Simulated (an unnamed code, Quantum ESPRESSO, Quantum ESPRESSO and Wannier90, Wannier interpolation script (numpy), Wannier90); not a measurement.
**1 ML Cr on Rh(001), 1 substrate layers: anomalous Hall and Nernst conductivities from Wannier functions**

Aim: the intrinsic anomalous Hall and Nernst conductivities of 1 ML Cr on Rh(001), 1 substrate layers, and how far they are converged.

Main program and level: Quantum ESPRESSO and Wannier90; PBE, plane waves, spinors with spin–orbit coupling; Wannier interpolation.

Most raw output is cut from this account.

### 1. The starting structure

The cell holds 2 atoms: 1 Rh and 1 Cr. Cell: a = 2.684 Å, b = 2.684 Å, c = 15.809 Å, α = 90.0°, β = 90.0°, γ = 90.0°. pseudomorphic film on a typed substrate lattice, hard-sphere layer spacings, unrelaxed, 14 A of vacuum. Vacuum lies along c.

Coordinates:

```cif
data_structure
_symmetry_space_group_name_H-M 'P 1'
_symmetry_Int_Tables_number 1
_cell_length_a 2.6840
_cell_length_b 2.6840
_cell_length_c 15.8091
_cell_angle_alpha 90.000
_cell_angle_beta 90.000
_cell_angle_gamma 90.000
_cell_volume 113.88
loop_
_atom_site_label
_atom_site_type_symbol
_atom_site_fract_x
_atom_site_fract_y
_atom_site_fract_z
_atom_site_occupancy
Rh1 Rh 0.00000 0.00000 0.44278 1
Cr2 Cr 0.50000 0.50000 0.55722 1
```

 

### 2. SCF on spinors

Anomalous and spin Hall currents need spin–orbit coupling here, so the states are spinors from the start. The run fixes the density and the energy scale for the windows of the Wannier step. With the coupling on, the direction of the moments lowers the symmetry and decides which components may be finite.

Starting order: parallel moments, majority spin along (0.00, 0.00, 1.00).

scf.in

```
&control
  calculation = 'scf', prefix = 'w', outdir = './tmp', pseudo_dir = './pseudo'
/
&system
  ibrav = 0, nat = 2, ntyp = 2
  ecutwfc = 80
  occupations = 'smearing', smearing = 'fd', degauss = 0.003675
  nbnd = 55
  noncolin = .true., lspinorb = .true.
  starting_magnetization(2) = 0.268, angle1(2) = 0.0000, angle2(2) = 0.0000
/
&electrons
  conv_thr = 1e-09, mixing_beta = 0.4, mixing_mode = 'plain', electron_maxstep = 100
/
CELL_PARAMETERS angstrom
 2.68396500 0.00000000 0.00000000
 0.00000000 2.68396500 0.00000000
 0.00000000 0.00000000 15.80913200
ATOMIC_SPECIES
 Rh 1.0 Rh.upf
 Cr 1.0 Cr.upf
ATOMIC_POSITIONS crystal
 Rh 0.00000000 0.00000000 0.44278200
 Cr 0.50000000 0.50000000 0.55721800
K_POINTS automatic
 8 8 1 0 0 0
```

Command:

```bash
OMP_NUM_THREADS=1 mpirun -n 2 pw.x -nk 2 -in scf.in > scf.out
```

The job ended after 5.1 min (2 MPI ranks of Arm Neoverse V2, shared host).

Numbers from this step:

```
Fermi energy           : 1.471 eV
magnetization          : 0, 0, 3.86 μB
absolute magnetization : 4.25 μB
```

Spin moment in the sphere by atom:

```csv
atom,x (μB),y (μB),z (μB),size
Rh1,0.00,0.00,-0.08,0.08
Cr2,0.00,0.00,3.28,3.28
```

The run ends ferromagnetic, in the typed pattern.

### 3. States along a path

A path that lies mostly off the mesh serves as the test of the interpolation.

bands.in

```
&control
  calculation = 'bands', prefix = 'w', outdir = './tmp', pseudo_dir = './pseudo', verbosity = 'low'
/
&system
  ibrav = 0, nat = 2, ntyp = 2
  ecutwfc = 80
  occupations = 'smearing', smearing = 'fd', degauss = 0.003675
  nbnd = 55
  noncolin = .true., lspinorb = .true.
  starting_magnetization(2) = 0.268, angle1(2) = 0.0000, angle2(2) = 0.0000
/
&electrons
  conv_thr = 1e-09, mixing_beta = 0.4, mixing_mode = 'plain', electron_maxstep = 100, diago_full_acc = .true.
/
CELL_PARAMETERS angstrom
 2.68396500 0.00000000 0.00000000
 0.00000000 2.68396500 0.00000000
 0.00000000 0.00000000 15.80913200
ATOMIC_SPECIES
 Rh 1.0 Rh.upf
 Cr 1.0 Cr.upf
ATOMIC_POSITIONS crystal
 Rh 0.00000000 0.00000000 0.44278200
 Cr 0.50000000 0.50000000 0.55721800
K_POINTS crystal_b
4
 0.00000000 0.00000000 0.00000000 10
 0.00000000 0.50000000 0.00000000 10
 0.50000000 0.50000000 0.00000000 10
 0.00000000 0.00000000 0.00000000 10
```

Command:

```bash
OMP_NUM_THREADS=1 mpirun -n 2 pw.x -nk 2 -in bands.in > bands.out
```

Elapsed: 3.5 min, on 2 MPI ranks.

### 4. Non-self-consistent run

This interface needs every point of a uniform mesh, without symmetry, and many empty states for the outer window.

nscf.in

```
&control
  calculation = 'nscf', prefix = 'w', outdir = './tmp', pseudo_dir = './pseudo', verbosity = 'low'
/
&system
  ibrav = 0, nat = 2, ntyp = 2
  ecutwfc = 80
  occupations = 'smearing', smearing = 'fd', degauss = 0.003675
  nbnd = 176
  noncolin = .true., lspinorb = .true.
  starting_magnetization(2) = 0.268, angle1(2) = 0.0000, angle2(2) = 0.0000
  nosym = .true., noinv = .true.
/
&electrons
  conv_thr = 1e-09, mixing_beta = 0.4, mixing_mode = 'plain', electron_maxstep = 100, diago_full_acc = .true.
/
CELL_PARAMETERS angstrom
 2.68396500 0.00000000 0.00000000
 0.00000000 2.68396500 0.00000000
 0.00000000 0.00000000 15.80913200
ATOMIC_SPECIES
 Rh 1.0 Rh.upf
 Cr 1.0 Cr.upf
ATOMIC_POSITIONS crystal
 Rh 0.00000000 0.00000000 0.44278200
 Cr 0.50000000 0.50000000 0.55721800
K_POINTS crystal
25
 0.0000000000 0.0000000000 0.0000000000 0.04000000
 0.0000000000 0.2000000000 0.0000000000 0.04000000
 0.0000000000 0.4000000000 0.0000000000 0.04000000
 ... (the rest of the uniform mesh)
```

Command:

```bash
OMP_NUM_THREADS=1 mpirun -n 2 pw.x -nk 2 -in nscf.in > nscf.out
```

Elapsed: 15 min, on 2 MPI ranks; 30 min of CPU time.

### 5. Overlaps, projections and spin matrices

Overlaps between neighbouring points give spreads and the position operator; the spin matrices serve the spin current.

pw2wan.in

```
&inputpp
  outdir = './tmp', prefix = 'w', seedname = 'w'
  write_mmn = .true., write_amn = .true., write_spn = .true., spn_formatted = .true.
/
```

Command:

```bash
OMP_NUM_THREADS=1 mpirun -n 2 pw2wannier90.x -in pw2wan.in > pw2wannier90.out
```

Elapsed: 98 s, on 2 MPI ranks; 3.3 min of CPU time.

### 6. Subspace and localisation

Wannier90 first disentangles the subspace, then fixes the gauge.

w.win

```
num_wann = 36
num_bands = 160
exclude_bands = 1-16
dis_win_max = 41.33
dis_froz_max = 4.47
dis_num_iter = 200
dis_conv_tol = 1e-7
dis_mix_ratio = 0.8
num_iter = 200
conv_tol = 1e-6
conv_window = 4
num_print_cycles = 50
guiding_centres = true
spinors = true
spn_formatted = true
write_u_matrices = true
begin projections
f=0.000000,0.000000,0.442782:s;p;d
f=0.500000,0.500000,0.557218:s;p;d
end projections
begin unit_cell_cart
ang
 2.68396500 0.00000000 0.00000000
 0.00000000 2.68396500 0.00000000
 0.00000000 0.00000000 15.80913200
end unit_cell_cart
begin atoms_frac
Rh 0.00000000 0.00000000 0.44278200
Cr 0.50000000 0.50000000 0.55721800
end atoms_frac
mp_grid = 5 5 1
begin kpoints
 0.0000000000 0.0000000000 0.0000000000
 0.0000000000 0.2000000000 0.0000000000
 0.0000000000 0.4000000000 0.0000000000
 ... (the rest of the uniform mesh)
end kpoints
```

Command:

```bash
OMP_NUM_THREADS=1 mpirun -n 2 wannier90.x w > wannier90.out
```

Hardware: 2 MPI ranks.

Wannier90's subspace iteration was stopped at its cap, which is common practice; the check of the interpolation is the first test of the model.

This step gave:

* gauge-invariant spread: 28.58 Å²
* diagonal spread: 0.03462 Å²
* off-diagonal spread: 7.198 Å²
* total spread: 35.81 Å²

### 7. Check of the interpolation

Before any sum the model is held against the path.

w.win

```
(the same file with)
geninterp = true
```

Command:

```bash
OMP_NUM_THREADS=1 postw90.x w > geninterp.out
```

Wannier model against the run's bands. Electronic bands along the path, in eV, zero at the Fermi level; # counts the bands kept:

```csv
point,#12,#13,#14,#15,#16,#17,#18,#19
Γ,-0.93,-0.84,-0.58,-0.20,0.14,0.22,0.37,0.51
halfway,-1.03,-0.91,-0.84,-0.64,0.18,0.21,0.26,0.62
X,-1.12,-0.72,0.02,0.23,0.40,0.72,1.00,1.74
halfway,-0.84,-0.65,-0.12,-0.05,0.95,1.69,1.73,1.85
M,-0.12,0.73,0.99,1.56,1.59,1.60,1.67,3.26
halfway,-1.62,-1.07,-0.95,-0.87,-0.24,0.24,0.50,1.58
Γ,-0.93,-0.84,-0.58,-0.20,0.14,0.22,0.37,0.51
```

The same for DFT:

```csv
point,#12,#13,#14,#15,#16,#17,#18,#19
Γ,-0.93,-0.84,-0.58,-0.20,0.14,0.22,0.37,0.51
X,-1.12,-0.72,0.01,0.23,0.40,0.70,0.99,1.64
M,-0.11,0.73,0.99,1.55,1.57,1.59,1.66,3.21
Γ,-0.93,-0.84,-0.58,-0.20,0.14,0.22,0.37,0.51
```

This step gave:

* miss along the path near the Fermi energy, r.m.s.: 0.0119 eV
* miss along the path near the Fermi energy, largest: 0.0783 eV

### 8. Hall conductivity by postw90

postw90 sums the same curvature point by point at zero temperature, here on a coarse mesh as a check of size and sign.

w.win

```
(the same file with)
berry = true
berry_task = ahc
berry_kmesh = 60 60 1
berry_curv_adpt_kmesh = 3
berry_curv_adpt_kmesh_thresh = 200
fermi_energy_min = 0.4710
fermi_energy_max = 2.4710
fermi_energy_step = 0.1
```

Command:

```bash
OMP_NUM_THREADS=1 mpirun -n 2 postw90.x w > ahc.out
```

T = 0 K, mesh [60, 60, 1]. Table of anomalous Hall conductivity, xy by shift of the Fermi energy, zero at the Fermi energy typed for the model:

```csv
shift of the Fermi energy (eV),"anomalous Hall conductivity, xy (e²/h)"
-1.000,3.43
-0.900,1.58
-0.800,0.908
-0.700,0.463
-0.600,-0.121
-0.500,-0.651
-0.400,0.326
-0.300,0.029
-0.200,-1.00
-0.100,-2.61
0.000,-0.399
0.100,0.242
0.200,0.282
0.300,-1.79
0.400,-2.02
0.500,-1.99
0.600,-0.258
0.700,-0.412
0.800,-0.608
0.900,-0.53
1.000,-0.054
```

The scan is centred on the Fermi energy typed for the model. At zero temperature and on this coarse mesh it is a rough check: at zero shift it gives -0.399 against -0.434 from the script's dense sum.

### 9. Berry-phase sums

Now the model is summed over the zone. Several meshes show the convergence; the finer ones use the symmetry of the state to skip equivalent points.

A script takes Wannier90's subspace and gauge as they are, with no iterations of its own, and reads the exact spin matrices. Pairs of states closer than 0.02 eV are damped in the spin and orbital sums (the key broadening serves the optics alone). Meshes are rounded to multiples of the Wannier mesh, and the results are averaged over the point group, which imposes its zeros and equalities. The cell holds 15.8 Å along the normal, vacuum included. Logs give S/cm of that cell; tables and results give the sheet's conductance, and components with a current or field along the normal have no meaning. The axis is that of the majority spin, which the programs print as a positive magnetization.

berry.in

```
seed = w
model = wannier90
reduce_mesh = true
fermi_energy = 1.47098
temperature = 300
threads = 2
electrons = 15
moments = 0.000 0.000 -0.077  0.000 -0.000 3.282
meshes = 60 60 1  130 130 1  195 195 1
outer_window = -5.17 41.33
frozen_window = -5.17 4.47
broadening = 0.2
plane = -0.5 -0.5 -0.0  1 0 0  0 1 0
plane_points = 61
node_window = 0.2
node_mesh = 14
```

Command:

```bash
python berry.py berry.in
```

It took 23 s on 2 threads; peak memory 0.34 GiB; 39 s of CPU time.

The model follows the run's bands within 1.5 eV of the Fermi energy to 12 meV r.m.s. and 78 meV at worst, inside the 50 and 400 meV that were set as limits.

On the meshes from coarse to fine the Hall conductance at 300 K reads -0.412, -0.432 and -0.434 e²/h. The last step changes it by under 1 %, so at the Fermi energy the sum has settled for this model.

On the meshes from coarse to fine the spin Hall component z:xy at 300 K reads 0.140, 0.143 and 0.142 (hbar/e) e²/h. The last step changes it by under 1 %, so at the Fermi energy the sum has settled for this model.

T = 300 K, mesh [195, 195, 1]. The anomalous Hall conductivity, xy by shift of the Fermi energy, zero at the neutral filling:

```csv
shift of the Fermi energy (eV),"anomalous Hall conductivity, xy (e²/h)"
-1.50,-0.468
-1.35,4.24
-1.20,2.84
-1.05,4.15
-0.95,3.19
-0.80,1.26
-0.65,0.46
-0.50,-0.455
-0.35,0.006
-0.20,-0.797
-0.05,-0.76
0.00,-0.434
0.05,-0.323
0.20,0.594
0.35,-2.39
0.50,-1.69
0.65,-0.395
0.80,-0.711
0.95,-0.583
1.05,-0.06
1.20,-0.139
1.35,-0.145
1.50,-0.053
```

T = 300 K, mesh [195, 195, 1]. Table of anomalous Nernst conductivity, xy by shift of the Fermi energy, zero at the neutral filling:

```csv
shift of the Fermi energy (eV),"anomalous Nernst conductivity, xy (nA/K)"
-1.50,-4.31
-1.40,-10.8
-1.30,2.83
-1.20,0.002
-1.10,-1.57
-1.00,2.42
-0.90,3.33
-0.80,3.98
-0.65,1.15
-0.55,1.60
-0.45,-1.95
-0.35,0.443
-0.25,2.81
-0.15,0.613
-0.05,-2.15
0.00,-1.12
0.05,-0.784
0.15,-2.38
0.25,8.07
0.35,-0.558
0.45,-0.651
0.55,-3.55
0.65,-0.223
0.80,1.16
0.90,-0.928
1.00,-1.42
1.10,0.115
1.20,0.006
1.30,0.03
1.40,-0.006
1.50,-0.786
```

Bands and moments of 0 K. Anomalous Nernst conductivity, xy against T:

```csv
T (K),"anomalous Nernst conductivity, xy (nA/K)"
50,0.022
100,-0.035
150,-0.191
200,-0.473
300,-1.12
400,-1.59
500,-1.82
```

T = 300 K, mesh [195, 195, 1]. The spin Hall conductivity, z:xy by shift of the Fermi energy, zero at the neutral filling:

shift of the Fermi energy (eV), spin Hall conductivity, z:xy ((hbar/e) e²/h) and a bar from the least value:
```
    -1.50       0.96 ####################
    -1.40       0.77 ##################
    -1.30       0.95 ####################
    -1.20       1.90 ##############################
    -1.10       1.08 #####################
    -1.00      -0.08 ########
    -0.90      -0.59 ###
    -0.80      -0.84 
    -0.65      -0.28 ######
    -0.55       0.14 ###########
    -0.45       0.36 #############
    -0.35       0.28 ############
    -0.25       0.17 ###########
    -0.15       0.31 #############
    -0.05       0.18 ###########
     0.00       0.14 ###########
     0.05       0.16 ###########
     0.15       0.22 ############
     0.25       0.44 ##############
     0.35       0.93 ###################
     0.45       0.87 ###################
     0.55       0.41 ##############
     0.65       0.18 ###########
     0.80       0.36 #############
     0.90       0.30 ############
     1.00       0.23 ############
     1.10       0.10 ##########
     1.20       0.06 ##########
     1.30       0.04 ##########
     1.40       0.05 ##########
     1.50       0.15 ###########
```

Sign(Ω) log10(1 + |Ω|/Å²), Ω along z of the filled states over k along [1.0, 0.0, 0.0] and k along [0.0, 1.0, 0.0].

Ten even steps from '_' (-0.84) to '@' (0.95), each cell a mean:
```
====--------__::========------------========::__::------====
==----::::::::--======++++========++++======--::::::::----==
----..::::------====++**##%%++++%%####++======------::..----
--::::--------::++++++++**%%%%%%%%**++++++++----------::::--
....------==++##++++++++++++++++++++++++++**##++==------....
..----==::++##****++++++============++++++**####++::==----..
==========++++++++++++++++==::::====++++++++****++==========
====++++++++++++++++++++++++====++++++++++++++++++++++++====
====****++++++++++++**######****######**++++++++++++****====
----**%%##++========++####++****++####++========++##%%**----
--====++@@**++==::--++**++########++**++--::==++**@@++====--
--==++++@@**++==::--++**++########++**++--::==++**@@++====--
----**%%##++========++####++****++####++========++##%%**----
====****++++++++++++**######****######**++++++++++++****====
======++++++++++++++++++++========++++++++++++++++++++======
==========++++++++++++++==--::::--==++++++++++++++==========
::----==::++##**++++++++============++++++****##++::==----::
..::------==++##++++++++++++++++++++++++++**##++==------::..
--::::----------++++++++**%%%%%%%%**++++++++----------::::--
----..::::----======++####%%++++%%####++======------::..----
==----::::::::--======++++========++++++====--::::::::----==
====--------__::========------------========::__::------====
```
Columns: k along [1.0, 0.0, 0.0] from -0.5 to 0.5; rows upwards: k along [0.0, 1.0, 0.0] from -0.5 to 0.5.

### 10. Spin Hall conductivity by postw90

postw90 gives one component by its own formula, as a check of size and sign.

w.win

```
(the same file with)
berry = true
berry_task = shc
shc_method = qiao
berry_kmesh = 60 60 1
shc_alpha = 1
shc_beta = 2
shc_gamma = 3
kubo_adpt_smr = false
kubo_smr_fixed_en_width = 0.1
fermi_energy_min = 0.4710
fermi_energy_max = 2.4710
fermi_energy_step = 0.1
```

Command:

```bash
OMP_NUM_THREADS=1 mpirun -n 2 postw90.x w > shc.out
```

T = 0 K, mesh [60, 60, 1]. Table of spin Hall conductivity, z:xy by shift of the Fermi energy, zero at the Fermi energy typed for the model:

```csv
shift of the Fermi energy (eV),"spin Hall conductivity, z:xy ((hbar/e) e²/h)"
-1.000,-0.009
-0.900,-0.215
-0.800,-0.453
-0.700,-0.407
-0.600,-0.02
-0.500,0.205
-0.400,0.174
-0.300,0.138
-0.200,0.111
-0.100,0.204
0.000,0.171
0.100,0.165
0.200,0.375
0.300,0.573
0.400,0.725
0.500,0.628
0.600,0.142
0.700,0.175
0.800,0.192
0.900,0.093
1.000,0.137
```

The scan is centred on the Fermi energy typed for the model. At zero temperature and on this coarse mesh it is a rough check: at zero shift it gives 0.171 against 0.142 from the script's dense sum.

### 11. By hand

The log gives -106.3 S/cm for a cell 15.81 Å high. A sheet's conductance is that value times the height: -106.3 S/cm × 15.81×10⁻⁸ cm = -1.681×10⁻⁵ S. One quantum is e²/h = 3.874×10⁻⁵ S, so the sheet carries -0.434 e²/h, whatever the vacuum.

### 12. Summary of results

```
state                                                     : ferromagnetic
anomalous Hall conductivity at 300 K, σ_xy                : -0.434 e²/h
anomalous Nernst conductivity at 300 K, α_xy              : -1.12 nA/K
spin Hall conductivity z:xy (spin:current,field) at 300 K : 0.142 (hbar/e) e²/h
Wannier functions                                         : 36, miss along the path 12 meV r.m.s. near the Fermi energy
```

**Reading.** At 300 K the intrinsic Hall conductivity of the sheet is -0.434 e²/h. The spin Hall conductivity z:xy is 0.142 (hbar/e) e²/h. Within ±1.0 eV this spin Hall component is largest in size, about 0.93, with the Fermi energy shifted by 0.35 eV, and it changes sign in that range; away from zero shift the mesh wasn't checked. A shift of the Fermi energy by ±0.1 eV moves the largest component between -1.08 and -0.144 e²/h, so doping, disorder or another functional can change it much. The curvature on the map reaches about 116 Å². In the results only the spin Hall component with the spin along the moments is given; where spin–orbit splittings are small, it also hangs on the damping of close pairs (0.02 eV here). Only the intrinsic part is computed; wherever there are carriers, scattering adds side-jump and skew parts of either sign. The typed magnetic state was kept; it was not shown to be the lowest, and a real sample may order otherwise. The atoms were not relaxed.

[Logs and program files are shortened in this print: banners, set-up blocks, solver, clock and traceback lines can be left out without a mark of their own.]

[Logs are printed without paths, hosts, clocks, repeated set-up lines and the standing remarks that a program may print on its own settings, such as how far it seeks lower states.]

[Hosts, paths, dates, database ids (printed as entryN), source tags and the programs' standing remarks are cut or masked in the printed files.]

[Where a cell is said to come from a database of computed structures, the database is the Materials Project.]

[Lattice constants of own cells that a recipe calls measured were typed without a cited source.]

[This study's Quantum ESPRESSO runs used version 7.5.]
